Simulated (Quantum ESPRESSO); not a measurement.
# How cutoff, mesh and threshold together moves the magnetism of TiClO

Aim: see how far moments and order energies of TiClO move with cutoff, mesh and threshold together, and what each rung costs.

Calculated with Quantum ESPRESSO 7.5; PBEsol with U = 3 eV on Ti d (ortho-atomic projectors); plane waves with GBRV 1.5 PBEsol potentials, no spin-orbit coupling (settings of the first rung).

The database entry behind the starting cell differs from later determinations by our own check (old inner coordinates), so it need not match the best structure at ambient conditions.

### Step 1. Starting point

The structure is orthorhombic, space group Pmmn (No. 59). The conventional cell has a = 3.380 Å, b = 3.790 Å, c = 8.030 Å, α = 90.00°, β = 90.00°, γ = 90.00°. Nearest to Ti lie 4 O at 1.95 to 2.26 Å and 2 Cl at 2.32 Å. Nearest to Cl lie 2 Ti at 2.32 Å. O has 4 Ti at 1.95 to 2.26 Å nearest. Farther neighbours and most contacts between anions are not listed.

The cell comes from the Crystallography Open Database.

### Step 2. Rung 1, start ferro ++

Input file pw.in:

```
&CONTROL
  calculation = 'scf'
  prefix = 'pwscf'
  outdir = './tmp'
  pseudo_dir = './pseudo'
  disk_io = 'nowf'
/
&SYSTEM
  ibrav = 0
  nat = 6
  ntyp = 3
  ecutwfc = 22
  ecutrho = 154
  nbnd = 36
  occupations = 'smearing'
  smearing = 'fd'
  degauss = 0.00999582
  nspin = 2
  starting_magnetization(1) = 0.0833
  starting_magnetization(2) = 0
  starting_magnetization(3) = 0
/
&ELECTRONS
  conv_thr = 6d-06
  electron_maxstep = 150
  mixing_beta = 0.3
/
ATOMIC_SPECIES
Ti     47.8670 ti_pbesol_v1.4.uspp.F.UPF
Cl     35.4500 cl_pbesol_v1.4.uspp.F.UPF
O      15.9990 o_pbesol_v1.2.uspp.F.UPF
CELL_PARAMETERS angstrom
   3.3800000000    0.0000000000    0.0000000000
   0.0000000000    3.7900000000    0.0000000000
   0.0000000000    0.0000000000    8.0300000000
ATOMIC_POSITIONS crystal
Ti      0.0000000000    0.5000000000    0.1220000000
Ti      0.5000000000    0.0000000000    0.8780000000
Cl      0.5000000000    0.5000000000    0.3200000000
Cl      0.0000000000    0.0000000000    0.6800000000
O       0.5000000000    0.5000000000    0.9350000000
O       0.0000000000    0.0000000000    0.0650000000
K_POINTS automatic
4 4 1 0 0 0
HUBBARD {ortho-atomic}
U Ti-3d 3.0000
```

Run with:

```sh
> OMP_NUM_THREADS=1 mpirun -n 2 pw.x -nk 2 -in pw.in > pw.out
```

Log:

```text
Program PWSCF v.7.5 starts

     Message from routine setup:
     using ibrav=0 with symmetry is DISCOURAGED, use correct ibrav instead

     K-points division:     npool     =       2
     Subspace diagonalization in iterative solution of the eigenvalue problem:

     bravais-lattice index     =            0
     lattice parameter (alat)  =       6.3873  a.u.
     unit-cell volume          =     694.1735 (a.u.)^3
     number of atoms/cell      =            6
     number of atomic types    =            3
     number of electrons       =        50.00
     number of Kohn-Sham states=           36
     kinetic-energy cutoff     =      22.0000  Ry
     charge density cutoff     =     154.0000  Ry
     scf convergence threshold =      6.0E-06
     mixing beta               =       0.3000
     number of iterations used =            8  plain     mixing
     Exchange-correlation= SLA  PW   PSX  PSC
                           (   1   4  10   8   0   0   0)
     Hubbard projectors: ortho-atomic
     Hubbard parameters of DFT+U (Dudarev formulation) in eV:
     U(Ti-3d) =  3.0000

     Internal variables: lda_plus_u =T, lda_plus_u_kind = 0

     Internal variables: orbital_resolved =F, hub_pot_fix =F, apply_U = F

     celldm(1)=   6.387274  celldm(2)=   0.000000  celldm(3)=   0.000000
     celldm(4)=   0.000000  celldm(5)=   0.000000  celldm(6)=   0.000000

     crystal axes: (cart. coord. in units of alat)
               a(1) = (   1.000000   0.000000   0.000000 )
               a(2) = (   0.000000   1.121302   0.000000 )
               a(3) = (   0.000000   0.000000   2.375740 )

     reciprocal axes: (cart. coord. in units 2 pi/alat)
               b(1) = (  1.000000  0.000000  0.000000 )
               b(2) = (  0.000000  0.891821  0.000000 )
               b(3) = (  0.000000  0.000000  0.420922 )

     PseudoPot. # 1 for Ti read from file:
     ti_pbesol_v1.4.uspp.F.UPF
     Pseudo is Ultrasoft + core correction, Zval = 12.0

     PseudoPot. # 2 for Cl read from file:
     cl_pbesol_v1.4.uspp.F.UPF
     Pseudo is Ultrasoft + core correction, Zval =  7.0

     PseudoPot. # 3 for O  read from file:
     o_pbesol_v1.2.uspp.F.UPF
     Pseudo is Ultrasoft + core correction, Zval =  6.0

     atomic species   valence    mass     pseudopotential
     Ti               12.00    47.86700     Ti( 1.00)
     Cl                7.00    35.45000     Cl( 1.00)
     O                 6.00    15.99900     O ( 1.00)

     Starting magnetic structure
     atomic species   magnetization
     Ti              0.083
     Cl              0.000
     O               0.000

      8 Sym. Ops., with inversion, found ( 4 have fractional translation)

   Cartesian axes

     site n.     atom                  positions (alat units)
         1        Ti     tau(   1) = (   0.0000000   0.5606509   0.2898402  )
         2        Ti     tau(   2) = (   0.5000000   0.0000000   2.0858994  )
         3        Cl     tau(   3) = (   0.5000000   0.5606509   0.7602367  )
         4        Cl     tau(   4) = (   0.0000000   0.0000000   1.6155030  )
         5        O      tau(   5) = (   0.5000000   0.5606509   2.2213166  )
         6        O      tau(   6) = (   0.0000000   0.0000000   0.1544231  )

     number of k points=     9  Fermi-Dirac smearing, width (Ry)=  0.0100
                       cart. coord. in units 2pi/alat
        k(    1) = (   0.0000000   0.0000000   0.0000000), wk =   0.0625000
        k(    2) = (   0.0000000   0.2229551   0.0000000), wk =   0.1250000
        k(    3) = (   0.0000000  -0.4459103   0.0000000), wk =   0.0625000
        k(    4) = (   0.2500000   0.0000000   0.0000000), wk =   0.1250000
        k(    5) = (   0.2500000   0.2229551   0.0000000), wk =   0.2500000
        [... 4 further k-points ...]

     Dense  grid:    22391 G-vectors     FFT dimensions: (  30,  30,  60)

     Smooth grid:     9747 G-vectors     FFT dimensions: (  20,  24,  45)

     Check: negative core charge=   -0.000010
     Generating pointlists ...
     new r_m :   0.2379 (alat units)  1.5197 (a.u.) for type    1
     new r_m :   0.2832 (alat units)  1.8087 (a.u.) for type    2
     new r_m :   0.2379 (alat units)  1.5197 (a.u.) for type    3

     Initial potential from superposition of free atoms

     starting charge      47.9999, renormalised to      50.0000

     negative rho (up, down):  1.772E-02 1.751E-02

     STARTING HUBBARD OCCUPATIONS:

     =================== HUBBARD OCCUPATIONS ===================
     ------------------------ ATOM    1 ------------------------
     Tr[ns(  1)] (up, down, total) =   1.00000  0.00000  1.00000
     Atomic magnetic moment for atom   1 =   1.00000
     [... lines left out ...]
     ------------------------ ATOM    2 ------------------------
     Tr[ns(  2)] (up, down, total) =   1.00000  0.00000  1.00000
     Atomic magnetic moment for atom   2 =   1.00000
     [... lines left out ...]
     Number of occupied Hubbard levels =    2.0000

     Atomic wfc used for Hubbard projectors are orthogonalized

     Starting wfcs are   36 randomized atomic wfcs

     Self-consistent Calculation

     iteration #  1     ecut=    22.00 Ry     beta= 0.30
     Davidson diagonalization with overlap
     ethr =  1.00E-02,  avg # of iterations =  5.7

     =================== HUBBARD OCCUPATIONS ===================
     ------------------------ ATOM    1 ------------------------
     Tr[ns(  1)] (up, down, total) =   1.52518  0.54674  2.07192
     Atomic magnetic moment for atom   1 =   0.97844
     [... lines left out ...]
     ------------------------ ATOM    2 ------------------------
     Tr[ns(  2)] (up, down, total) =   1.52518  0.54674  2.07192
     Atomic magnetic moment for atom   2 =   0.97844
     [... lines left out ...]
     Number of occupied Hubbard levels =    4.1438

     negative rho (up, down):  1.698E-02 1.746E-02

     total energy              =    -369.00510951 Ry
     estimated scf accuracy    <       0.88757267 Ry

     total magnetization       =     1.94 Bohr mag/cell
     absolute magnetization    =     2.08 Bohr mag/cell

     iteration #  2     ecut=    22.00 Ry     beta= 0.30
     Davidson diagonalization with overlap
     ethr =  1.78E-03,  avg # of iterations =  2.7

     negative rho (up, down):  1.677E-02 1.770E-02

     total energy              =    -369.19441039 Ry
     estimated scf accuracy    <       0.12832801 Ry

     total magnetization       =     1.98 Bohr mag/cell
     absolute magnetization    =     2.15 Bohr mag/cell

     [... further iterations left out ...]

     iteration # 11     ecut=    22.00 Ry     beta= 0.30
     Davidson diagonalization with overlap
     ethr =  2.18E-08,  avg # of iterations =  2.0

     negative rho (up, down):  1.621E-02 1.869E-02

     total energy              =    -369.26151556 Ry
     estimated scf accuracy    <       0.00000987 Ry

     total magnetization       =     2.00 Bohr mag/cell
     absolute magnetization    =     2.15 Bohr mag/cell

     iteration # 12     ecut=    22.00 Ry     beta= 0.30
     Davidson diagonalization with overlap
     ethr =  1.97E-08,  avg # of iterations =  1.7

     negative rho (up, down):  1.621E-02 1.869E-02

     Magnetic moment per site  (integrated on atomic sphere of radius R)
     atom   1 (R=0.238)  charge=  8.5953  magn=  0.6821
     atom   2 (R=0.238)  charge=  8.5953  magn=  0.6821
     atom   3 (R=0.283)  charge=  5.0778  magn=  0.0048
     atom   4 (R=0.283)  charge=  5.0778  magn=  0.0048
     atom   5 (R=0.238)  charge=  5.4430  magn= -0.0172
     atom   6 (R=0.238)  charge=  5.4430  magn= -0.0172

     End of self-consistent calculation

     =================== HUBBARD OCCUPATIONS ===================
     ------------------------ ATOM    1 ------------------------
     Tr[ns(  1)] (up, down, total) =   1.57756  0.57876  2.15632
     Atomic magnetic moment for atom   1 =   0.99880
     [... lines left out ...]
     ------------------------ ATOM    2 ------------------------
     Tr[ns(  2)] (up, down, total) =   1.57756  0.57876  2.15632
     Atomic magnetic moment for atom   2 =   0.99880
     [... lines left out ...]
     Number of occupied Hubbard levels =    4.3126

     [... lines left out ...]
     the Fermi energy is     7.7088 ev

!    total energy              =    -369.26156486 Ry
     estimated scf accuracy    <       0.00000034 Ry
     smearing contrib. (-TS)   =      -0.00010356 Ry
     internal energy E=F+TS    =    -369.26146130 Ry

     The total energy is F=E-TS. E is the sum of the following terms:
     one-electron contribution =    -302.23699429 Ry
     hartree contribution      =     168.21881768 Ry
     xc contribution           =     -68.98710077 Ry
     ewald contribution        =    -166.48226140 Ry
     Hubbard energy            =       0.22607748 Ry

     total magnetization       =     2.00 Bohr mag/cell
     absolute magnetization    =     2.14 Bohr mag/cell

     convergence has been achieved in  12 iterations

=------------------------------------------------------------------------------=
   JOB DONE.
=------------------------------------------------------------------------------=
```

Wall time 13 s (2 MPI ranks of Intel Xeon Platinum 8259CL at 2.50GHz (Skylake/Cascade Lake), shared host); peak memory 0.23 GiB.

Spin moment in the atom's sphere by atom:

| atom | spin moment in the atom's sphere (μB) |
| --- | --- |
| Ti1 | 0.682 |
| Ti2 | 0.682 |
| Cl3 | 0.005 |
| Cl4 | 0.005 |
| O5 | -0.017 |
| O6 | -0.017 |

Numbers from this step:

| Item | Value |
| --- | --- |
| magnetization | 2 μB |
| final state | ferromagnetic |

### Step 3. Rung 1, start antiferro +-

Changes to pw.in since step 2:

```diff
@@ -10,6 +10,6 @@
   nat = 6
-  ntyp = 3
+  ntyp = 4
   ecutwfc = 22
   ecutrho = 154
-  nbnd = 36
+  nbnd = 35
   occupations = 'smearing'
@@ -19,4 +19,5 @@
   starting_magnetization(1) = 0.0833
-  starting_magnetization(2) = 0
+  starting_magnetization(2) = -0.0833
   starting_magnetization(3) = 0
+  starting_magnetization(4) = 0
 /
@@ -28,3 +29,4 @@
 ATOMIC_SPECIES
-Ti     47.8670 ti_pbesol_v1.4.uspp.F.UPF
+Ti1    47.8670 ti_pbesol_v1.4.uspp.F.UPF
+Ti2    47.8670 ti_pbesol_v1.4.uspp.F.UPF
 Cl     35.4500 cl_pbesol_v1.4.uspp.F.UPF
@@ -36,4 +38,4 @@
 ATOMIC_POSITIONS crystal
-Ti      0.0000000000    0.5000000000    0.1220000000
-Ti      0.5000000000    0.0000000000    0.8780000000
+Ti1     0.0000000000    0.5000000000    0.1220000000
+Ti2     0.5000000000    0.0000000000    0.8780000000
 Cl      0.5000000000    0.5000000000    0.3200000000
@@ -45,2 +47,3 @@
 HUBBARD {ortho-atomic}
-U Ti-3d 3.0000
+U Ti1-3d 3.0000
+U Ti2-3d 3.0000
```

Log:

```text
     [... lines left out ...]
Program PWSCF v.7.5 starts
     [... lines left out ...]
     number of atoms/cell      =            6
     [... lines left out ...]
     number of electrons       =        50.00
     number of Kohn-Sham states=           35
     kinetic-energy cutoff     =      22.0000  Ry
     charge density cutoff     =     154.0000  Ry
     scf convergence threshold =      6.0E-06
     [... lines left out ...]
      4 Sym. Ops. (no inversion) found
     [... lines left out ...]
     number of k points=     9  Fermi-Dirac smearing, width (Ry)=  0.0100
     [... lines left out ...]
     iteration # 11     ecut=    22.00 Ry     beta= 0.30
     [... lines left out ...]
     Magnetic moment per site  (integrated on atomic sphere of radius R)
     atom   1 (R=0.238)  charge=  8.5914  magn=  0.6787
     atom   2 (R=0.238)  charge=  8.5961  magn= -0.6799
     atom   3 (R=0.283)  charge=  5.0774  magn=  0.0039
     atom   4 (R=0.283)  charge=  5.0795  magn= -0.0039
     atom   5 (R=0.238)  charge=  5.4439  magn=  0.0305
     atom   6 (R=0.238)  charge=  5.4403  magn= -0.0304
     [... lines left out ...]
     Tr[ns(  1)] (up, down, total) =   1.57542  0.57974  2.15516
     [... lines left out ...]
     Tr[ns(  2)] (up, down, total) =   0.58010  1.57596  2.15606
     [... lines left out ...]
     the Fermi energy is     7.7413 ev
!    total energy              =    -369.26157092 Ry
     estimated scf accuracy    <       0.00000380 Ry
     smearing contrib. (-TS)   =      -0.00008536 Ry
     [... lines left out ...]
     total magnetization       =    -0.00 Bohr mag/cell
     absolute magnetization    =     2.14 Bohr mag/cell
     convergence has been achieved in  11 iterations
```

It took 13 s on 2 MPI ranks; peak memory 0.24 GiB.

Spin moment in the atom's sphere by atom:

| atom | spin moment in the atom's sphere (μB) |
| --- | --- |
| Ti1 | 0.679 |
| Ti2 | -0.680 |
| Cl3 | 0.004 |
| Cl4 | -0.004 |
| O5 | 0.030 |
| O6 | -0.030 |

Numbers from this step:

- magnetization: 0 μB
- final state: antiferromagnetic

### Step 4. Rung 2, start ferro ++

Input file pw.in:

```
&CONTROL
  calculation = 'scf'
  prefix = 'pwscf'
  outdir = './tmp'
  pseudo_dir = './pseudo'
  disk_io = 'nowf'
/
&SYSTEM
  ibrav = 0
  nat = 6
  ntyp = 3
  ecutwfc = 30
  ecutrho = 210
  nbnd = 36
  occupations = 'smearing'
  smearing = 'fd'
  degauss = 0.00999582
  nspin = 2
  starting_magnetization(1) = 0.0833
  starting_magnetization(2) = 0
  starting_magnetization(3) = 0
/
&ELECTRONS
  conv_thr = 6d-07
  electron_maxstep = 150
  mixing_beta = 0.3
/
ATOMIC_SPECIES
Ti     47.8670 ti_pbesol_v1.4.uspp.F.UPF
Cl     35.4500 cl_pbesol_v1.4.uspp.F.UPF
O      15.9990 o_pbesol_v1.2.uspp.F.UPF
CELL_PARAMETERS angstrom
   3.3800000000    0.0000000000    0.0000000000
   0.0000000000    3.7900000000    0.0000000000
   0.0000000000    0.0000000000    8.0300000000
ATOMIC_POSITIONS crystal
Ti      0.0000000000    0.5000000000    0.1220000000
Ti      0.5000000000    0.0000000000    0.8780000000
Cl      0.5000000000    0.5000000000    0.3200000000
Cl      0.0000000000    0.0000000000    0.6800000000
O       0.5000000000    0.5000000000    0.9350000000
O       0.0000000000    0.0000000000    0.0650000000
K_POINTS automatic
4 4 2 0 0 0
HUBBARD {ortho-atomic}
U Ti-3d 3.0000
```

Log:

```text
     [... lines left out ...]
Program PWSCF v.7.5 starts
     [... lines left out ...]
     number of atoms/cell      =            6
     [... lines left out ...]
     number of electrons       =        50.00
     number of Kohn-Sham states=           36
     kinetic-energy cutoff     =      30.0000  Ry
     charge density cutoff     =     210.0000  Ry
     scf convergence threshold =      6.0E-07
     [... lines left out ...]
      8 Sym. Ops., with inversion, found ( 4 have fractional translation)
     [... lines left out ...]
     number of k points=    18  Fermi-Dirac smearing, width (Ry)=  0.0100
     [... lines left out ...]
     iteration # 12     ecut=    30.00 Ry     beta= 0.30
     [... lines left out ...]
     Magnetic moment per site  (integrated on atomic sphere of radius R)
     atom   1 (R=0.238)  charge=  8.5835  magn=  0.6830
     atom   2 (R=0.238)  charge=  8.5835  magn=  0.6830
     atom   3 (R=0.283)  charge=  5.0748  magn=  0.0039
     atom   4 (R=0.283)  charge=  5.0748  magn=  0.0039
     atom   5 (R=0.238)  charge=  5.4203  magn= -0.0176
     atom   6 (R=0.238)  charge=  5.4203  magn= -0.0176
     [... lines left out ...]
     Tr[ns(  1)] (up, down, total) =   1.57745  0.57859  2.15604
     [... lines left out ...]
     Tr[ns(  2)] (up, down, total) =   1.57745  0.57859  2.15604
     [... lines left out ...]
     the Fermi energy is     7.6642 ev
!    total energy              =    -369.59253383 Ry
     estimated scf accuracy    <       0.00000019 Ry
     smearing contrib. (-TS)   =      -0.00010018 Ry
     [... lines left out ...]
     total magnetization       =     2.00 Bohr mag/cell
     absolute magnetization    =     2.15 Bohr mag/cell
     convergence has been achieved in  12 iterations
```

It took 34 s on 2 MPI ranks; peak memory 0.37 GiB.

Numbers from this step:

```
magnetization  : 2 μB
final state    : ferromagnetic
largest moment : 0.6830 μB
```

### Step 5. Rung 2, start antiferro +-

Changes to pw.in since step 4:

```diff
@@ -10,6 +10,6 @@
   nat = 6
-  ntyp = 3
+  ntyp = 4
   ecutwfc = 30
   ecutrho = 210
-  nbnd = 36
+  nbnd = 35
   occupations = 'smearing'
@@ -19,4 +19,5 @@
   starting_magnetization(1) = 0.0833
-  starting_magnetization(2) = 0
+  starting_magnetization(2) = -0.0833
   starting_magnetization(3) = 0
+  starting_magnetization(4) = 0
 /
@@ -28,3 +29,4 @@
 ATOMIC_SPECIES
-Ti     47.8670 ti_pbesol_v1.4.uspp.F.UPF
+Ti1    47.8670 ti_pbesol_v1.4.uspp.F.UPF
+Ti2    47.8670 ti_pbesol_v1.4.uspp.F.UPF
 Cl     35.4500 cl_pbesol_v1.4.uspp.F.UPF
@@ -36,4 +38,4 @@
 ATOMIC_POSITIONS crystal
-Ti      0.0000000000    0.5000000000    0.1220000000
-Ti      0.5000000000    0.0000000000    0.8780000000
+Ti1     0.0000000000    0.5000000000    0.1220000000
+Ti2     0.5000000000    0.0000000000    0.8780000000
 Cl      0.5000000000    0.5000000000    0.3200000000
@@ -45,2 +47,3 @@
 HUBBARD {ortho-atomic}
-U Ti-3d 3.0000
+U Ti1-3d 3.0000
+U Ti2-3d 3.0000
```

Log:

```text
     [... lines left out ...]
Program PWSCF v.7.5 starts
     [... lines left out ...]
     number of atoms/cell      =            6
     [... lines left out ...]
     number of electrons       =        50.00
     number of Kohn-Sham states=           35
     kinetic-energy cutoff     =      30.0000  Ry
     charge density cutoff     =     210.0000  Ry
     scf convergence threshold =      6.0E-07
     [... lines left out ...]
      4 Sym. Ops. (no inversion) found
     [... lines left out ...]
     number of k points=    18  Fermi-Dirac smearing, width (Ry)=  0.0100
     [... lines left out ...]
     iteration # 13     ecut=    30.00 Ry     beta= 0.30
     [... lines left out ...]
     Magnetic moment per site  (integrated on atomic sphere of radius R)
     atom   1 (R=0.238)  charge=  8.5829  magn=  0.6796
     atom   2 (R=0.238)  charge=  8.5828  magn= -0.6796
     atom   3 (R=0.283)  charge=  5.0748  magn=  0.0043
     atom   4 (R=0.283)  charge=  5.0748  magn= -0.0043
     atom   5 (R=0.238)  charge=  5.4207  magn=  0.0308
     atom   6 (R=0.238)  charge=  5.4207  magn= -0.0308
     [... lines left out ...]
     Tr[ns(  1)] (up, down, total) =   1.57476  0.58073  2.15549
     [... lines left out ...]
     Tr[ns(  2)] (up, down, total) =   0.58068  1.57473  2.15541
     [... lines left out ...]
     the Fermi energy is     7.6928 ev
!    total energy              =    -369.59261641 Ry
     estimated scf accuracy    <       0.00000029 Ry
     smearing contrib. (-TS)   =      -0.00008334 Ry
     [... lines left out ...]
     total magnetization       =     0.00 Bohr mag/cell
     absolute magnetization    =     2.14 Bohr mag/cell
     convergence has been achieved in  13 iterations
```

Elapsed: 41 s, on 2 MPI ranks; peak memory 0.38 GiB.

Read from the output:

```
magnetization  : 0 μB
final state    : antiferromagnetic
largest moment : 0.6796 μB
```

(Continued in part 2 of 2.)

[Logs and program files are shortened in this print: banners, set-up blocks, solver, clock and traceback lines can be left out without a mark of their own.]

[Logs are printed without paths, hosts, clocks, repeated set-up lines and the standing remarks that a program may print on its own settings, such as how far it seeks lower states.]

[Hosts, paths, dates, database ids (printed as entryN), source tags and the programs' standing remarks are cut or masked in the printed files.]

[Where a cell is said to come from a database of computed structures, the database is the Materials Project.]
